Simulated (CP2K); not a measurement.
# Inner-shell spectrum of fluoromethane, part 2 of 3

Aim: the absorption lines of gas-phase fluoromethane (C K and F K edges), atom by atom, and how they depend on functional, basis and the core-level correction.

CP2K 2026.2; core excitations of fluoromethane by linear-response TDDFT with core-valence separation.

So far. Step 2 (Geometry): The optimisation converged. Bond lengths (Å): C1–F2 1.410, C–H 1.098. Step 4 (GW2X correction, C K edge): Against PBEh(45%) in aug-cc-pVTZ, the leading line moves by +5.85 eV, to 290.22 eV.

## (6) GW2X correction, F K edge

Level of this step: core excitations by linear-response TDDFT with core-valence separation, all-electron GAPW, PBEh(45%), GW2X correction of the core level (CP2K).

Changed: GW2X switched on. The orbitals of the earlier run with this functional and basis are copied in, so most of the SCF is skipped.

File run.inp:

```
&GLOBAL
  PROJECT mol
  RUN_TYPE ENERGY
  PRINT_LEVEL LOW
&END GLOBAL
&FORCE_EVAL
  &DFT
    BASIS_SET_FILE_NAME EMSL_BASIS_SETS
    POTENTIAL_FILE_NAME POTENTIAL
    AUTO_BASIS RI_XAS MEDIUM
    CHARGE 0
    &MGRID
      CUTOFF 300
      REL_CUTOFF 50
      NGRIDS 5
    &END MGRID
    &QS
      METHOD GAPW
    &END QS
    &POISSON
      PERIODIC NONE
      PSOLVER WAVELET
    &END POISSON
    &SCF
      SCF_GUESS RESTART
      EPS_SCF 1.0E-07
      MAX_SCF 60
    &END SCF
    &XC
      &XC_FUNCTIONAL
        &HYB_GGA_XC_PBEH
          _BETA 0.45
        &END HYB_GGA_XC_PBEH
      &END XC_FUNCTIONAL
      &HF
        FRACTION 0.45
        &MEMORY
          MAX_MEMORY 3000
        &END MEMORY
      &END HF
    &END XC
    &XAS_TDP
      &DONOR_STATES
        DEFINE_EXCITED BY_INDEX
        ATOM_LIST 2
        STATE_TYPES 1s
        N_SEARCH 2
        LOCALIZE
      &END DONOR_STATES
      TAMM_DANCOFF T
      N_EXCITED 30
      GRID F 150 200
      &KERNEL
        RI_REGION 3
        &XC_FUNCTIONAL
          &HYB_GGA_XC_PBEH
            _BETA 0.45
          &END HYB_GGA_XC_PBEH
        &END XC_FUNCTIONAL
        &EXACT_EXCHANGE
          FRACTION 0.45
        &END EXACT_EXCHANGE
      &END KERNEL
      &GW2X
      &END GW2X
    &END XAS_TDP
    &LOCALIZE
    &END LOCALIZE
  &END DFT
  &SUBSYS
    &CELL
      ABC 10 10 10
      PERIODIC NONE
    &END CELL
    &TOPOLOGY
      &CENTER_COORDINATES
      &END CENTER_COORDINATES
    &END TOPOLOGY
    &COORD
      C    -0.070507    0.010030    0.008150
      F     1.315945   -0.193571   -0.145386
      H    -0.333530   -0.145299    1.063073
      H    -0.308805    1.038051   -0.297112
      H    -0.603103   -0.709211   -0.628725
    &END COORD
    &KIND C
      BASIS_SET aug-cc-pVTZ
      POTENTIAL ALL
    &END KIND
    &KIND F
      BASIS_SET aug-cc-pVTZ
      POTENTIAL ALL
    &END KIND
    &KIND H
      BASIS_SET aug-cc-pVTZ
      POTENTIAL ALL
    &END KIND
  &END SUBSYS
&END FORCE_EVAL
```

On the command line:

```console
OMP_NUM_THREADS=2 cp2k.psmp -i run.inp -o run.out
```

Numbers of over 12 decimals in the logs are rounded to 6 here.

The log of the run:

```text
 [... SCF ...]
 Total energy:                                              -139.657091
 [...]
  # Start of calculations for donor state of type 1s for atom   2 of kind F
    The following localized MO(s) have been associated with the donor state(s)
    based on the overlap with the components of a minimal STO basis:
                                             Spin   MO index     overlap(sum)
                                                1          1          0.99901
[...]
4                        0.000033
      Final GW2X shift for this donor MO (eV):   4.380088
    Calculations done:
    First singlet XAS excitation energy (eV):                686.120665
    Ionization potentials for XPS (GW2X):                    689.201427
  !===========================================================================!
  !     End of TDDFPT driven X-rays absorption spectroscopy calculations      !
  !===========================================================================!
 ENERGY| Total FORCE_EVAL ( QS ) energy [hartree]           -139.089676
```

Wall time 17 s (2 threads of Arm Neoverse V1, shared host); peak memory 1.5 GiB; 28 s of CPU time.

The closing ENERGY line (-139.090 Ha) differs from the SCF total energy (-139.657 Ha); it is printed after the GW2X step and isn't used here.

Against PBEh(45%) in aug-cc-pVTZ, the leading line moves by +4.38 eV, to 686.12 eV.

| atom | GW2X shift (eV) | core ionisation energy (eV) | leading line (eV) | term value (eV) |
| --- | --- | --- | --- | --- |
| F2 | 4.38 | 689.20 | 686.12 | 3.08 |

## (7) Another functional, C K edge

Changed: functional from PBEh(45%) to BHandHLYP.

File run.inp:

```
&GLOBAL
  PROJECT mol
  RUN_TYPE ENERGY
  PRINT_LEVEL LOW
&END GLOBAL
&FORCE_EVAL
  &DFT
    BASIS_SET_FILE_NAME EMSL_BASIS_SETS
    POTENTIAL_FILE_NAME POTENTIAL
    AUTO_BASIS RI_XAS MEDIUM
    CHARGE 0
    &MGRID
      CUTOFF 300
      REL_CUTOFF 50
      NGRIDS 5
    &END MGRID
    &QS
      METHOD GAPW
    &END QS
    &POISSON
      PERIODIC NONE
      PSOLVER WAVELET
    &END POISSON
    &SCF
      SCF_GUESS ATOMIC
      EPS_SCF 1.0E-07
      MAX_SCF 60
    &END SCF
    &XC
      &XC_FUNCTIONAL
        &HYB_GGA_XC_BHANDHLYP
        &END HYB_GGA_XC_BHANDHLYP
      &END XC_FUNCTIONAL
      &HF
        FRACTION 0.5
        &MEMORY
          MAX_MEMORY 3000
        &END MEMORY
      &END HF
    &END XC
    &XAS_TDP
      &DONOR_STATES
        DEFINE_EXCITED BY_INDEX
        ATOM_LIST 1
        STATE_TYPES 1s
        N_SEARCH 2
        LOCALIZE
      &END DONOR_STATES
      TAMM_DANCOFF T
      N_EXCITED 30
      GRID C 150 200
      &KERNEL
        RI_REGION 3
        &XC_FUNCTIONAL
          &HYB_GGA_XC_BHANDHLYP
          &END HYB_GGA_XC_BHANDHLYP
        &END XC_FUNCTIONAL
        &EXACT_EXCHANGE
          FRACTION 0.5
        &END EXACT_EXCHANGE
      &END KERNEL
    &END XAS_TDP
    &LOCALIZE
    &END LOCALIZE
  &END DFT
  &SUBSYS
    &CELL
      ABC 10 10 10
      PERIODIC NONE
    &END CELL
    &TOPOLOGY
      &CENTER_COORDINATES
      &END CENTER_COORDINATES
    &END TOPOLOGY
    &COORD
      C    -0.070507    0.010030    0.008150
      F     1.315945   -0.193571   -0.145386
      H    -0.333530   -0.145299    1.063073
      H    -0.308805    1.038051   -0.297112
      H    -0.603103   -0.709211   -0.628725
    &END COORD
    &KIND C
      BASIS_SET aug-cc-pVTZ
      POTENTIAL ALL
    &END KIND
    &KIND F
      BASIS_SET aug-cc-pVTZ
      POTENTIAL ALL
    &END KIND
    &KIND H
      BASIS_SET aug-cc-pVTZ
      POTENTIAL ALL
    &END KIND
  &END SUBSYS
&END FORCE_EVAL
```

The log of the run:

```text
 [... SCF ...]
 Total energy:                                              -139.733667
 [...]
  # Start of calculations for donor state of type 1s for atom   1 of kind C
    The following localized MO(s) have been associated with the donor state(s)
    based on the overlap with the components of a minimal STO basis:
                                             Spin   MO index     overlap(sum)
                                                1          2          1.00472
    The next best overlap for spin 1 is 0.00000 for MO with index    1
    Mulliken population analysis retricted to the associated MO(s) yields:
                                                  Spin  MO index     charge
                                                     1         2      1.006
    Calculations done:
    First singlet XAS excitation energy (eV):                286.314044
  !===========================================================================!
  !     End of TDDFPT driven X-rays absorption spectroscopy calculations      !
  !===========================================================================!
 ENERGY| Total FORCE_EVAL ( QS ) energy [hartree]           -139.733667
```

Run time: 32 s. Hardware: 2 threads; peak memory 1.5 GiB.

Against PBEh(45%) in aug-cc-pVTZ, the leading line moves by +1.94 eV, to 286.31 eV; the strength of C1's goes from 0.0509 to 0.0553.

## (8) Another functional, F K edge

Changed: functional from PBEh(45%) to PBE.

File run.inp:

```
&GLOBAL
  PROJECT mol
  RUN_TYPE ENERGY
  PRINT_LEVEL LOW
&END GLOBAL
&FORCE_EVAL
  &DFT
    BASIS_SET_FILE_NAME EMSL_BASIS_SETS
    POTENTIAL_FILE_NAME POTENTIAL
    AUTO_BASIS RI_XAS MEDIUM
    CHARGE 0
    &MGRID
      CUTOFF 300
      REL_CUTOFF 50
      NGRIDS 5
    &END MGRID
    &QS
      METHOD GAPW
    &END QS
    &POISSON
      PERIODIC NONE
      PSOLVER WAVELET
    &END POISSON
    &SCF
      SCF_GUESS ATOMIC
      EPS_SCF 1.0E-07
      MAX_SCF 60
    &END SCF
    &XC
      &XC_FUNCTIONAL
        &PBE
        &END PBE
      &END XC_FUNCTIONAL
    &END XC
    &XAS_TDP
      &DONOR_STATES
        DEFINE_EXCITED BY_INDEX
        ATOM_LIST 2
        STATE_TYPES 1s
        N_SEARCH 2
        LOCALIZE
      &END DONOR_STATES
      TAMM_DANCOFF T
      N_EXCITED 30
      GRID F 150 200
      &KERNEL
        RI_REGION 3
        &XC_FUNCTIONAL
          &PBE
          &END PBE
        &END XC_FUNCTIONAL
      &END KERNEL
    &END XAS_TDP
    &LOCALIZE
    &END LOCALIZE
  &END DFT
  &SUBSYS
    &CELL
      ABC 10 10 10
      PERIODIC NONE
    &END CELL
    &TOPOLOGY
      &CENTER_COORDINATES
      &END CENTER_COORDINATES
    &END TOPOLOGY
    &COORD
      C    -0.070507    0.010030    0.008150
      F     1.315945   -0.193571   -0.145386
      H    -0.333530   -0.145299    1.063073
      H    -0.308805    1.038051   -0.297112
      H    -0.603103   -0.709211   -0.628725
    &END COORD
    &KIND C
      BASIS_SET aug-cc-pVTZ
      POTENTIAL ALL
    &END KIND
    &KIND F
      BASIS_SET aug-cc-pVTZ
      POTENTIAL ALL
    &END KIND
    &KIND H
      BASIS_SET aug-cc-pVTZ
      POTENTIAL ALL
    &END KIND
  &END SUBSYS
&END FORCE_EVAL
```

The log of the run:

```text
 [... SCF ...]
 Total energy:                                              -139.644170
 [...]
  # Start of calculations for donor state of type 1s for atom   2 of kind F
    The following localized MO(s) have been associated with the donor state(s)
    based on the overlap with the components of a minimal STO basis:
                                             Spin   MO index     overlap(sum)
                                                1          1          0.99849
    The next best overlap for spin 1 is 0.00000 for MO with index    1
    Mulliken population analysis retricted to the associated MO(s) yields:
                                                  Spin  MO index     charge
                                                     1         1      0.999
    Calculations done:
    First singlet XAS excitation energy (eV):                659.352672
  !===========================================================================!
  !     End of TDDFPT driven X-rays absorption spectroscopy calculations      !
  !===========================================================================!
 ENERGY| Total FORCE_EVAL ( QS ) energy [hartree]           -139.644170
```

Elapsed: 16 s, on 2 threads; peak memory 0.88 GiB.

Against PBEh(45%) in aug-cc-pVTZ, the leading line moves by -21.70 eV, to 660.04 eV; the strength of F2's goes from 0.0305 to 0.0044, so the two may not be the same state. The next line of F2 over the strength cut lies 2.54 eV higher, against 1.32.

## (9) Another functional, C K edge

Changed: functional from PBEh(45%) to PBE. The orbitals of the earlier run with this functional and basis are copied in, so most of the SCF is skipped.

File run.inp:

```
&GLOBAL
  PROJECT mol
  RUN_TYPE ENERGY
  PRINT_LEVEL LOW
&END GLOBAL
&FORCE_EVAL
  &DFT
    BASIS_SET_FILE_NAME EMSL_BASIS_SETS
    POTENTIAL_FILE_NAME POTENTIAL
    AUTO_BASIS RI_XAS MEDIUM
    CHARGE 0
    &MGRID
      CUTOFF 300
      REL_CUTOFF 50
      NGRIDS 5
    &END MGRID
    &QS
      METHOD GAPW
    &END QS
    &POISSON
      PERIODIC NONE
      PSOLVER WAVELET
    &END POISSON
    &SCF
      SCF_GUESS RESTART
      EPS_SCF 1.0E-07
      MAX_SCF 60
    &END SCF
    &XC
      &XC_FUNCTIONAL
        &PBE
        &END PBE
      &END XC_FUNCTIONAL
    &END XC
    &XAS_TDP
      &DONOR_STATES
        DEFINE_EXCITED BY_INDEX
        ATOM_LIST 1
        STATE_TYPES 1s
        N_SEARCH 2
        LOCALIZE
      &END DONOR_STATES
      TAMM_DANCOFF T
      N_EXCITED 30
      GRID C 150 200
      &KERNEL
        RI_REGION 3
        &XC_FUNCTIONAL
          &PBE
          &END PBE
        &END XC_FUNCTIONAL
      &END KERNEL
    &END XAS_TDP
    &LOCALIZE
    &END LOCALIZE
  &END DFT
  &SUBSYS
    &CELL
      ABC 10 10 10
      PERIODIC NONE
    &END CELL
    &TOPOLOGY
      &CENTER_COORDINATES
      &END CENTER_COORDINATES
    &END TOPOLOGY
    &COORD
      C    -0.070507    0.010030    0.008150
      F     1.315945   -0.193571   -0.145386
      H    -0.333530   -0.145299    1.063073
      H    -0.308805    1.038051   -0.297112
      H    -0.603103   -0.709211   -0.628725
    &END COORD
    &KIND C
      BASIS_SET aug-cc-pVTZ
      POTENTIAL ALL
    &END KIND
    &KIND F
      BASIS_SET aug-cc-pVTZ
      POTENTIAL ALL
    &END KIND
    &KIND H
      BASIS_SET aug-cc-pVTZ
      POTENTIAL ALL
    &END KIND
  &END SUBSYS
&END FORCE_EVAL
```

The log of the run:

```text
 [... SCF ...]
 Total energy:                                              -139.644170
 [...]
  # Start of calculations for donor state of type 1s for atom   1 of kind C
    The following localized MO(s) have been associated with the donor state(s)
    based on the overlap with the components of a minimal STO basis:
                                             Spin   MO index     overlap(sum)
                                                1          2          1.00857
    The next best overlap for spin 1 is 0.00000 for MO with index    1
    Mulliken population analysis retricted to the associated MO(s) yields:
                                                  Spin  MO index     charge
                                                     1         2      1.010
    Calculations done:
    First singlet XAS excitation energy (eV):                270.695979
  !===========================================================================!
  !     End of TDDFPT driven X-rays absorption spectroscopy calculations      !
  !===========================================================================!
 ENERGY| Total FORCE_EVAL ( QS ) energy [hartree]           -139.644170
```

Elapsed: 7.6 s, on 2 threads; peak memory 0.88 GiB.

Against PBEh(45%) in aug-cc-pVTZ, the leading line moves by -13.67 eV, to 270.70 eV; the strength of C1's goes from 0.0509 to 0.0027, so the two may not be the same state. The next line of C1 over the strength cut lies 0.44 eV higher, against 1.88.

(Continued in part 3 of 3.)

[Banner, clock and machine lines of the logs are left out without a mark of their own.]

[Logs are printed without paths, hosts, clocks, repeated set-up lines and the standing remarks that a program may print on its own settings, such as how far it seeks lower states.]

[Hosts, paths, dates, database ids (printed as entryN), source tags and the programs' standing remarks are cut or masked in the printed files.]
